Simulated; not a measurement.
# SiO2 (P6_422): how G0W0 depends on its starting point

One-shot GW is not self-consistent; how far does the start matter for SiO2 (P6_422)?

Program: an electronic-structure code. Level of theory: G0W0 on several functionals, plane waves, PAW. Results are calculated unless marked as measured.

In doubt: masses and optical values from hybrid runs of this build are listed as unsure (step 3), which bears on the screening that GW takes from such a start.

## 1. Set-up

The structure is hexagonal, space group P6_422 (No. 181). The conventional cell has a = 5.061 Å, b = 5.061 Å, c = 5.541 Å, α = 90.00°, β = 90.00°, γ = 120.00°. Nearest to Si lie 4 O at 1.61 Å. Nearest to O lie 2 Si at 1.61 Å. Farther neighbours and most contacts between anions are not listed.

The cell and positions are those that the Materials Project relaxed with its own functionals (PBE, PBE+U or r2SCAN), kept fixed.

## 2. G0W0 on LDA

G0W0 replaces the xc potential by the self-energy, built once from these orbitals. Only a window of levels is corrected, while the sums run over the empty bands that the input names. This step takes PAW set soft_1 files.

This step: G0W0 on LDA, plane waves, PAW; PAW set soft_1.

input.yaml reads:

```yaml
crystal:
  lattice:
    - [5.0605222284, 0.0, 0.0]
    - [-2.5302611142, 4.3825408062, 0.0]
    - [0.0, 0.0, 5.54135331]
  atoms:
    - { symbol: Si, position: [0.0, 0.5, 0.33333333] }
    - { symbol: Si, position: [0.5, 0.5, 0.66666667] }
    - { symbol: Si, position: [0.5, 0.0, 0.0] }
    - { symbol: O, position: [0.58278926, 0.79139463, 0.83333333] }
    - { symbol: O, position: [0.79139463, 0.58278926, 0.5] }
    - { symbol: O, position: [0.79139463, 0.20860537, 0.16666667] }
    - { symbol: O, position: [0.41721074, 0.20860537, 0.83333333] }
    - { symbol: O, position: [0.20860537, 0.41721074, 0.5] }
    - { symbol: O, position: [0.20860537, 0.79139463, 0.16666667] }
kpoints:
  mp_grid: { grid: [6, 6, 2] }
hamiltonian:
  xc: lda
  pseudopotentials: { kind: paw, paw: { folder: soft_1 }, xc_functional: pbe }
scf:
  occupations: { method: fixed }
gw:
  n_empty_bands: 279
  ecut_chi: 100
  qp_bands: [v3, c3]
  qp_kpoints: band_edges
  screening: { model: contour_deformation }
```

Launch:

```sh
> dft run input.yaml --threads 2 --pin off --max-ram 92160MiB --backend cuda --events-out ev --progress --plain --runs-dir out --devices 1 --max-vram 13GiB
```

Numbers of over 12 decimals in the logs are rounded to 6 here.

Log:

```text
GPUs: using 1 of 1 available (devices: 1).
Engine: dft, x86_64-unknown-linux-gnu
Pseudopotentials: kind: paw
Pseudopotential: Si, paw, valence charge 4, recommended cutoff 420 eV (normal), soft_1/Si.paw
Pseudopotential: O, paw, valence charge 6, recommended cutoff 420 eV (normal), soft_1/O.paw
Functional definition: SPW92
  exchange = slater_x
  correlation = pw_c
device memory: the entry about to start is reckoned to put 1.3 GiB on a device that reports 55.9 GiB free (of which the cap on the GPU budget leaves the run 13.0 GiB)
GPU FFT provider: cuFFT
GPU libraries: cuBLAS 13.8.2, cuFFT 12.4.0, cuSOLVER 12.3.4
Crystal: 9 atoms, lattice volume = 122.896 Å³
Basis set: ecut = 420 eV, 2449 PW (Γ)
Bands: 33, of which v1, the nominal top of the filled ones, is band 24 counted from 1 (23 counted from 0)
Symmetry: 12 space group operations
Space group: P6422 (ITA 181), of the structure as read, at distance tolerance 5.0e-5 Å
k-points: 14 of 72
Non-local potential: Si, projectors of the file, l = 0: 2, l = 1: 2, l = 2: 1
Non-local potential: O, projectors of the file, l = 0: 2, l = 1: 2, l = 2: 1
PAW form: soft (Blöchl's): semilocal exchange-correlation on the pseudo side does not see the compensation charge
PAW frozen core: Si, regenerated for the run's functional, and the local potential with it (the file was generated under x = pbe(κ = 0.804, μ = 0.219515), c = pbe(β = 0.066725))
PAW frozen core: O, regenerated for the run's functional, and the local potential with it (the file was generated under x = pbe(κ = 0.804, μ = 0.219515), c = pbe(β = 0.066725))
PAW one-centre angular grid: Si, 110 points (default); XC on 64 Gauss nodes
PAW one-centre angular grid: O, 110 points (default); XC on 64 Gauss nodes
Initial density: superposition of atomic densities (chi_scale 0.1, normalization cell, long waves kept (reshape's long-wave potential 0.02 eV rms))
Initial wavefunctions: pseudopotential atomic-orbital guess
GPU buffer pool allocated for 51840 grid points (all kernels)
GPU transforms: local potential and band sums: pruned to the plane-wave sphere, on 36×36×40
Functional: x = slater, c = lda
SCF iter   1: F=—  HF=-5173.072010 eV  |F-HF|=—  |Δ(HF+E_count)|=         —  Δρ=1.23e-1  dr2=1.67e1  ethr=3.10e-3  ⟨swp⟩=5.0  Hψ=2001  notcnv=0  defer=75
preconditioner: auto → Resta (q_TF=auto, 2.333 Å⁻¹)  ε∞=2.7  [insulator: Δε(μ)=7.121 eV  Ē_g=17.919 eV  n_scr=22 (ndim 8)  ℏωp=23.2 eV  f_vac=0.010  ε∞_Penn≈2.7]
SCF iter   2: F=—  HF=-5168.330880 eV  |F-HF|=—  |Δ(HF+E_count)|=    4.74e0  Δρ=4.19e-2  dr2=8.77e-1  ethr=3.10e-3  ⟨swp⟩=3.6  Hψ=1234  notcnv=0  defer=74
SCF iter   3: F=—  HF=-5168.131803 eV  |F-HF|=—  |Δ(HF+E_count)|=   1.99e-1  Δρ=1.97e-2  dr2=2.79e-1  ethr=1.83e-3  ⟨swp⟩=2.0  Hψ=457  notcnv=0  defer=91
SCF iter   4: F=—  HF=-5168.066974 eV  |F-HF|=—  |Δ(HF+E_count)|=   6.48e-2  Δρ=1.46e-3  dr2=2.15e-3  ethr=5.81e-4  ⟨swp⟩=3.1  Hψ=781  notcnv=0  defer=95
SCF iter   5: F=—  HF=-5168.068342 eV  |F-HF|=—  |Δ(HF+E_count)|=   1.37e-3  Δρ=2.29e-4  dr2=1.09e-4  ethr=4.49e-6  ⟨swp⟩=2.4  Hψ=784  notcnv=0  defer=96
SCF iter   6: F=—  HF=-5168.068368 eV  |F-HF|=—  |Δ(HF+E_count)|=   2.59e-5  Δρ=5.28e-5  dr2=3.88e-6  ethr=2.27e-7  ⟨swp⟩=2.9  Hψ=816  notcnv=0  defer=95
SCF iter   7: F=-5168.068370 eV  HF=-5168.068370 eV  |F-HF|=4.06e-8  |Δ(HF+E_count)|=   1.99e-6  Δρ=7.69e-6  dr2=5.81e-8  ethr=2.08e-10  ⟨swp⟩=13.1  Hψ=2981  notcnv=0
SCF 1 converged in 7 iterations: F = -5168.068370 eV  dr2 = 5.81e-8
  greatest PAW one-centre occupation: 0.854 electrons in one spin orbital (limit 2), on the O atom at site 8 (counted from 0), in its partial waves of l = 0
device memory: the entry about to start is reckoned to put 1.7 GiB on a device that reports 57.6 GiB free (of which the cap on the GPU budget leaves the run 13.0 GiB)
NSCF: frozen V_eff on 14 k-points
the band table was solved once the SCF had ended and its energy, with any forces and stress, was formed, with the checks that follow a solve (2090 applications of the Hamiltonian). They found nothing against the state; the energy, forces and stress were not computed again (output.eigenvalues in the input reference)
device memory: the entry about to start is reckoned to put 3.5 GiB on a device that reports 57.8 GiB free (of which the cap on the GPU budget leaves the run 13.0 GiB)
NSCF: frozen V_eff on 14 k-points
G₀W₀ screening: q 1/14
[... further progress lines ...]
SCF converged after 7 iterations
Free energy (F): -5168.068370 eV
Harris-Foulkes:  -5168.068370 eV  (|F-HF|=4.06e-8)
Internal energy: -5168.068370 eV  (E = F + TS)
E sigma→0 (E₀):  -5168.068370 eV
Fermi energy:    1.494444 eV
--- Per-component energies (eV) ---
  E_band       = -258.322751
  E_kinetic    = 1160.158704
  E_local      = -3159.596641  (includes V_loc(G=0)·N_el)
  E_nonlocal   = 396.781287
  E_hartree    = 1158.727297
  E_xc         = -592.091936
  E_vxc        = -689.754632  (∫ρ·V_xc dr)
  E_paw        = -2374.119749  (= ΣΔE_a)
  E_vpaw       = -283.369964  (= ΣTr[D̂ρ^β])
  E_aug_tail   = 0.005137  (compensation charges beyond the density's cutoff)
  E_ewald      = -1758.766989
  E_core_change = 0.834521  (= ΣΔE_core)
  E_smearing   = -0.000000  (= −TS)
  E_closure    = 0.000000  (closes the sum)
  Σ components = -5168.068370   (vs F -5168.068370, Δ=0.00e0)
--- Band table (eV; the first three rows and the last of 14) ---
  k-point 0: bands = [... 20 lower, 0.4949, 1.0192, 1.0192, 1.3022, 6.9493, 10.2068, 10.2068, 10.4545, ... 5 higher]
  k-point 1: bands = [... 20 lower, 0.3263, 1.2047, 1.4920, 1.4920, 8.7697, 8.7697, 9.7114, 11.0493, ... 5 higher]
  k-point 2: bands = [... 20 lower, 0.4348, 1.0653, 1.0965, 1.2193, 7.3333, 10.1478, 10.3092, 10.5379, ... 5 higher]
  k-point 13: bands = [... 20 lower, 0.5805, 0.6112, 0.8209, 0.8209, 9.9860, 10.6405, 10.6405, 10.8504, ... 5 higher]
--- G₀W₀: contour deformation, 5 samples at zero and on the imaginary axis and 1 off it, 72 q-points, 279 empty bands' worth ---
  eigenvalues of the whole cell's RPA ε∞ on this k-mesh (on a slab, of 1 + 4πα/V) = 2.3075, 2.3075, 2.3260; static W/v taken at q = 0 is 0.429913
  bands read: the sum over 303 bands ends inside a degenerate multiplet in 1 slot, whose members it reads at an even weight; the widest, k=0: bands 303 to 304 (counted from 1) at 1/2 each
  gw.qp_kpoints: band_edges: 13 of 14 stored k-points solved, in 1 pass; an edge of the gap read off the rows below is read off those points alone
    valence top: of the k-points left out ik 13 came nearest to being solved in a further pass, in band 23 (counted from 1, as in the quasiparticle table): it holds the edge there only if its correction is more favourable than any solved in that band by at least 0.680 eV; those differ by 0.089 eV
    conduction bottom: of the k-points left out ik 13 came nearest to being solved in a further pass, in band 25 (counted from 1, as in the quasiparticle table): it holds the edge there only if its correction is more favourable than any solved in that band by at least 3.037 eV; those differ by 0.714 eV
    ik  band        ε_KS         Σx   Σc(E_QP)       V_xc       Z   E_QP_lin       E_QP  E_QP is
     0    22      1.0192   -25.9228     4.1981   -20.1869  0.8062    -0.5391    -0.5185  root
     0    23      1.0192   -25.9228     4.1981   -20.1869  0.8062    -0.5391    -0.5185  root
     0    24      1.3022   -26.6512     4.2468   -20.9312  0.8059    -0.1893    -0.1710  root
     0    25      6.9493    -6.7492    -3.2880   -11.4974  0.8706     8.4207     8.4095  root
     0    26     10.2068    -6.9438    -3.6891   -12.5611  0.8558    12.1597    12.1349  root
     0    27     10.2068    -6.9438    -3.6891   -12.5611  0.8558    12.1597    12.1349  root
     1    22      1.2047   -26.7196     4.2997   -20.9085  0.8048    -0.3262    -0.3066  root
     1    23      1.4920   -26.8349     4.2671   -21.1034  0.8058     0.0098     0.0277  root
     1    24      1.4920   -26.8349     4.2671   -21.1034  0.8058     0.0098     0.0277  root
     1    25      8.7697    -7.6657    -3.3342   -12.6967  0.8602    10.4838    10.4666  root
     1    26      8.7697    -7.6657    -3.3342   -12.6967  0.8602    10.4838    10.4666  root
     1    27      9.7114    -5.1612    -3.7697   -10.7173  0.8658    11.5175    11.4977  root
     2    22      1.0653   -26.2830     4.2405   -20.5249  0.8056    -0.4721    -0.4522  root
     2    23      1.0965   -26.2369     4.2489   -20.4601  0.8055    -0.4516    -0.4314  root
     2    24      1.2193   -26.4062     4.2389   -20.6653  0.8058    -0.3019    -0.2826  root
     2    25      7.3333    -7.0116    -3.2796   -11.7995  0.8681     8.8539     8.8415  root
     2    26     10.1478    -6.7895    -3.8729   -12.6204  0.8574    12.1311    12.1058  root
     2    27     10.3092    -6.7285    -3.8608   -12.5450  0.8567    12.2906    12.2650  root
     3    22      1.1013   -26.5663     4.2908   -20.7504  0.8047    -0.4439    -0.4238  root
     3    23      1.3640   -26.7020     4.2641   -20.9570  0.8056    -0.1354    -0.1169  root
     3    24      1.4108   -26.7304     4.2671   -20.9856  0.8056    -0.0852    -0.0669  root
     3    25      8.9890    -7.9135    -3.4116   -13.0780  0.8583    10.7608    10.7419  root
     3    26      9.0181    -7.5899    -3.3765   -12.6814  0.8596    10.7511    10.7331  root
     3    27      9.9936    -5.2507    -3.7984   -10.8604  0.8642    11.8258    11.8050  root
[...]
11    26     10.2045    -6.7065    -3.5217   -11.9763  0.8589    11.9731    11.9526  root
    11    27     10.6207    -6.3547    -3.5907   -11.7662  0.8587    12.4642    12.4415  root
    12    22      1.0051   -26.4880     4.3146   -20.6381  0.8040    -0.5508    -0.5300  root
    12    23      1.0051   -26.4880     4.3146   -20.6381  0.8040    -0.5508    -0.5300  root
    12    24      1.4339   -26.8086     4.2720   -21.0670  0.8058    -0.0538    -0.0357  root
    12    25      9.7330    -7.2554    -3.4845   -12.5310  0.8570    11.5453    11.5241  root
    12    26      9.7330    -7.2554    -3.4845   -12.5310  0.8570    11.5453    11.5241  root
    12    27     10.3133    -8.0979    -3.5468   -13.5678  0.8513    12.2619    12.2364  root
```

The job ended after 16 s (1 × NVIDIA H100 80GB HBM3 (shared by 6 runs) with 2 threads of AMD EPYC 7R13 (Zen 3), shared host; peak memory 1.4 GiB; 20 s of CPU time).

The column dr2 measures how far the density is from self-consistency, as an energy; F and HF (Harris–Foulkes) agree once it is small.

Numbers from this step:

```
bands summed                                 : 303
RPA ε∞ on this mesh (eigenvalues)            : 2.308, 2.308, 2.326
plane waves in the screening matrix          : 279
q-points in the mesh                         : 72
G0W0 gap on the mesh                         : 8.373 eV
k of the valence top                         : 0, -0.5, 0
k of the conduction bottom                   : 0, 0, 0
starting gap on the mesh                     : 5.455 eV
Z at the valence top                         : 0.8058
Z at the conduction bottom                   : 0.8706
least direct G0W0 gap on the computed points : 8.581 eV
```

The gap on the mesh goes from 5.45 eV to 8.37 eV, a correction of +2.92 eV. Between the two edge states, bare exchange in place of the xc potential would open the gap by 10.48 eV, and correlation takes back 7.56 eV.

## 3. G0W0 on HSE06

One-shot GW remembers its start. Another functional's orbitals and levels show by how much.

This step: G0W0 on HSE06, plane waves, PAW; PAW set soft_1.

Changes to input.yaml since step 2:

```diff
@@ -18,4 +18,4 @@
 hamiltonian:
-  xc: lda
-  pseudopotentials: { kind: paw, paw: { folder: soft_1 }, xc_functional: pbe }
+  xc: hse06
+  pseudopotentials: { kind: paw, paw: { folder: soft_1 } }
 scf:
```

Log:

```text
GPUs: using 1 of 1 available (devices: 1).
[...]
davidson cushion auto → on  (no smearing: the cushion is to keep the highest requested band from converging to the state above it; pin scf.eigensolver.cushion to override)
[...]
GPU FFT provider: cuFFT
GPU libraries: cuBLAS 13.8.2, cuFFT 12.4.0, cuSOLVER 12.3.4
Crystal: 9 atoms, lattice volume = 122.896 Å³
Basis set: ecut = 420 eV, 2449 PW (Γ)
Bands: 33, of which v1, the nominal top of the filled ones, is band 24 counted from 1 (23 counted from 0)
Symmetry: 12 space group operations
[...]
k-points: 14 of 72
[...]
GPU buffer pool allocated for 51840 grid points (all kernels)
[...]
SCF iter   1: F=—  HF=-5327.489462 eV  |F-HF|=—  |Δ(HF+E_count)|=         —  Δρ=1.32e-1  dr2=1.93e1  ethr=1.00e-1  ⟨swp⟩=5.1  Hψ=1710  notcnv=0
[...]
SCF iter   5: F=-5322.181395 eV  HF=-5322.181772 eV  |F-HF|=3.77e-4  |Δ(HF+E_count)|=   4.34e-4  Δρ=7.99e-4  dr2=7.47e-4  ethr=9.82e-6  ⟨swp⟩=4.9  Hψ=1458  notcnv=0  defer=3
SCF 1 stopped early in 5 iterations: F = -5322.181395 eV  dr2 = 7.47e-4
[...]
GPU FFT provider: cuFFT
GPU libraries: cuBLAS 13.8.2, cuFFT 12.4.0, cuSOLVER 12.3.4
[...]
GPU buffer pool allocated for 51840 grid points (all kernels)
[...]
Frozen-core exchange: fock
[...]
Internal energy: -5323.258086 eV  (E = F + TS)
E sigma→0 (E₀):  -5323.258086 eV
Fermi energy:    0.500423 eV
[...]
--- Band table (eV; the first three rows and the last of 14) ---
  k-point 0: bands = [... 20 lower, -0.5511, 0.0332, 0.0332, 0.3073, 8.0085, 11.4250, 11.4250, 11.6868, ... 2 higher]
  k-point 1: bands = [... 20 lower, -0.6812, 0.1884, 0.4958, 0.4958, 9.8945, 9.8945, 10.9031, 12.3383, ... 2 higher]
  k-point 2: bands = [... 20 lower, -0.6067, 0.0675, 0.0981, 0.2247, 8.4009, 11.3754, 11.5423, 11.7675, ... 2 higher]
  k-point 13: bands = [... 20 lower, -0.4367, -0.4274, -0.2000, -0.2000, 11.2829, 11.8420, 11.8420, 12.0934, ... 2 higher]
  guard bands above this table: 3 of the run's 33 bands. The solve was not asked for them (output.publish_guard_bands: true or output.eigenvalues: true publishes all)
[...]
0    22      0.0332   -26.1638     3.7224   -21.5421  0.8379    -0.8709    -0.8662  root
     0    23      0.0332   -26.1638     3.7224   -21.5421  0.8379    -0.8709    -0.8662  root
     0    24      0.3073   -26.7610     3.7553   -22.1774  0.8377    -0.5248    -0.5209  root
     0    25      8.0085    -6.2574    -2.9696   -10.1073  0.8941     8.8917     8.8889  root
     0    26     11.4250    -6.3774    -3.2527   -10.8442  0.8828    12.6455    12.6391  root
     0    27     11.4250    -6.3774    -3.2527   -10.8442  0.8828    12.6455    12.6391  root
     1    22      0.1884   -26.8235     3.7941   -22.1803  0.8368    -0.6648    -0.6606  root
     1    23      0.4958   -26.9135     3.7718   -22.3263  0.8376    -0.3233    -0.3196  root
[...]
13    24     -0.2000   -26.3021     3.7808   -21.6138  0.8363    -1.1124    -1.1075  root
    13    25     11.2829   -10.5024    -3.8329   -16.0358  0.8712    12.9968    12.9834  root
    13    26     11.8420    -4.9701    -3.0339    -8.9340  0.8888    12.7758    12.7720  root
    13    27     11.8420    -4.9701    -3.0339    -8.9340  0.8888    12.7758    12.7720  root
[key lines of the parts left out:]
Free energy (F): -5323.258086 eV
```

It took 50 s on 1 × NVIDIA H100 80GB HBM3 (shared by 6 runs) with 2 threads; peak memory 1.9 GiB; 58 s of CPU time.

Numbers from this step:

| Item | Value |
| --- | --- |
| bands summed | 303 |
| RPA ε∞ on this mesh (eigenvalues) | 2.030, 2.030, 2.043 |
| plane waves in the screening matrix | 279 |
| q-points in the mesh | 72 |
| G0W0 gap on the mesh | 9.198 eV |
| k of the valence top | 0, -0.5, 0 |
| k of the conduction bottom | 0, 0, 0 |
| starting gap on the mesh | 7.508 eV |
| Z at the valence top | 0.8376 |
| Z at the conduction bottom | 0.8941 |
| least direct G0W0 gap on the computed points | 9.410 eV |

Against the run with 6×6×2 mesh, 279 empty bands, screening to 100 eV, PAW set soft_1 files on LDA, the gap moves by +0.82 eV, while the start moved by +2.05 eV.

[end of part 1 of 2]

[Paths, hosts, dates, memory and timing lines, banners, echoed tables and standing remarks are left out of the program output.]

[Logs are printed without paths, hosts, clocks, repeated set-up lines and the standing remarks that a program may print on its own settings, such as how far it seeks lower states.]

[Runs of the session that timed out or met a known fault of the program may be left out.]

[Cells called generated may have been cut or substituted from an entry of the Crystallography Open Database or the Materials Project.]

[Hosts, paths, dates, database ids (printed as entryN), source tags and the programs' standing remarks are cut or masked in the printed files.]
